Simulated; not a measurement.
Entries from a set of simulations; values are calculated unless marked as measured.

## Simulated STM of Au(322)

The cell holds 19 atoms: 19 Au. Cell: a = 2.885 Å, b = 11.895 Å, c = 25.906 Å, α = 90.0°, β = 90.0°, γ = 90.0°. Vacuum lies along c.

```
method                                                                : plane-wave DFT, PBE, built-in PAW; Tersoff-Hamann images (and 1 further level or step)
program                                                               : unnamed code
settings of one run                                                   : cutoff 420 eV, 20×6×1 k-mesh, Fermi-Dirac occupations, smearing width 0.05 eV, surface Au(322), biases (-0.3, -1, -2, 0.3, 1, 2) V, heights (3.5) Å, PAW set soft 2
cost                                                                  : 4 runs, 11 min in all on 4 threads of Intel Xeon Platinum 8559C (Emerald Rapids), shared host (the runs of this entry)
notes                                                                 : The program’s warnings: xc potential rough in thin density. The in-plane cell was held at the value typed in, not relaxed. Spin-orbit coupling is left out, which matters for the bands of elements this heavy.
work function                                                         : 5.19 eV
filled states, sample bias -0.3 V, setpoint the mean density at 3.5 Å : corrugation 1.3 Å, highest over Au
filled states, sample bias -1 V, setpoint the mean density at 3.5 Å   : corrugation 1.3 Å, highest over Au
filled states, sample bias -2 V, setpoint the mean density at 3.5 Å   : corrugation 1.3 Å, highest over Au
empty states, sample bias +0.3 V, setpoint the mean density at 3.5 Å  : corrugation 1.5 Å, highest over Au
empty states, sample bias +1 V, setpoint the mean density at 3.5 Å    : corrugation 1.5 Å, highest over Au
empty states, sample bias +2 V, setpoint the mean density at 3.5 Å    : corrugation 1.4 Å, highest over Au
```

The bright spots lie over Au in the filled states and over Au in the empty states, with corrugations from 1.3 to 1.5 Å. Between 3 and 5 Å the density falls as exp(−2κz) with κ from 1.09 to 1.30 Å⁻¹, so the current drops by a factor of 8.8 to 13 per ångström.

[Logs are printed without paths, hosts, clocks, repeated set-up lines and the standing remarks that a program may print on its own settings, such as how far it seeks lower states.]

[Hosts, paths, dates, database ids (printed as entryN), source tags and the programs' standing remarks are cut or masked in the printed files.]
